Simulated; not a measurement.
```
! title: TaSi2As4 monolayer in a perpendicular field
! method: plane-wave DFT, r2SCAN-D4, built-in PAW (and 2 further levels or steps)
! program: unnamed code
! settings of one run: cutoff 500 eV, 18×18×1 k-mesh, smearing width 0.05 eV, collinear spin, 1 layers, stack TaSi2As4 monolayer, PAW set soft 2, starting moments 0 0.01 -0.01 0.29 -0.01 0.01 0 μB
! cost: 11 runs, 12 min in all on 4 threads of AMD EPYC 9R45 (Zen 5), shared host (the runs of this entry)
! notes: The run is spin-polarised, with a total moment of 0.59 μB a cell (absolute 0.66). The program’s warnings: stability check not made and xc potential rough in thin density. There is no gap over 0.03 eV, with or without the field. For an open d or f shell that can be the fault of a semilocal functional without a Hubbard term. Spin-orbit coupling is left out, which matters for the bands of elements this heavy. The outer anions sit over the metal atoms, one of several polytypes of such layers and not the lowest for every compound.
! gap without field: none
! work function, upper face: 5.02 eV
! equivalent conductor thickness, atoms held: 11.9 Å
! equivalent conductor thickness, atoms relaxed: 11.9 Å
CELL_PARAMETERS angstrom
3.65265 0.00000 0.00000
-1.82633 3.16329 0.00000
0.00000 0.00000 27.87047
ATOMIC_POSITIONS crystal
As 0.00000 0.00000 0.32292
Si 0.33333 0.66667 0.36133
As 0.33333 0.66667 0.44540
Ta 0.00000 0.00000 0.50000
As 0.33333 0.66667 0.55460
Si 0.33333 0.66667 0.63867
As 0.00000 0.00000 0.67708
```

[Logs are printed without paths, hosts, clocks, repeated set-up lines and the standing remarks that a program may print on its own settings, such as how far it seeks lower states.]

[Hosts, paths, dates, database ids (printed as entryN), source tags and the programs' standing remarks are cut or masked in the printed files.]

[Maps of the electrostatic potential energy from the program leave out the sawtooth potential of an applied field or a dipole correction, so their vacuum need not be flat; planar profiles and work functions include it.]
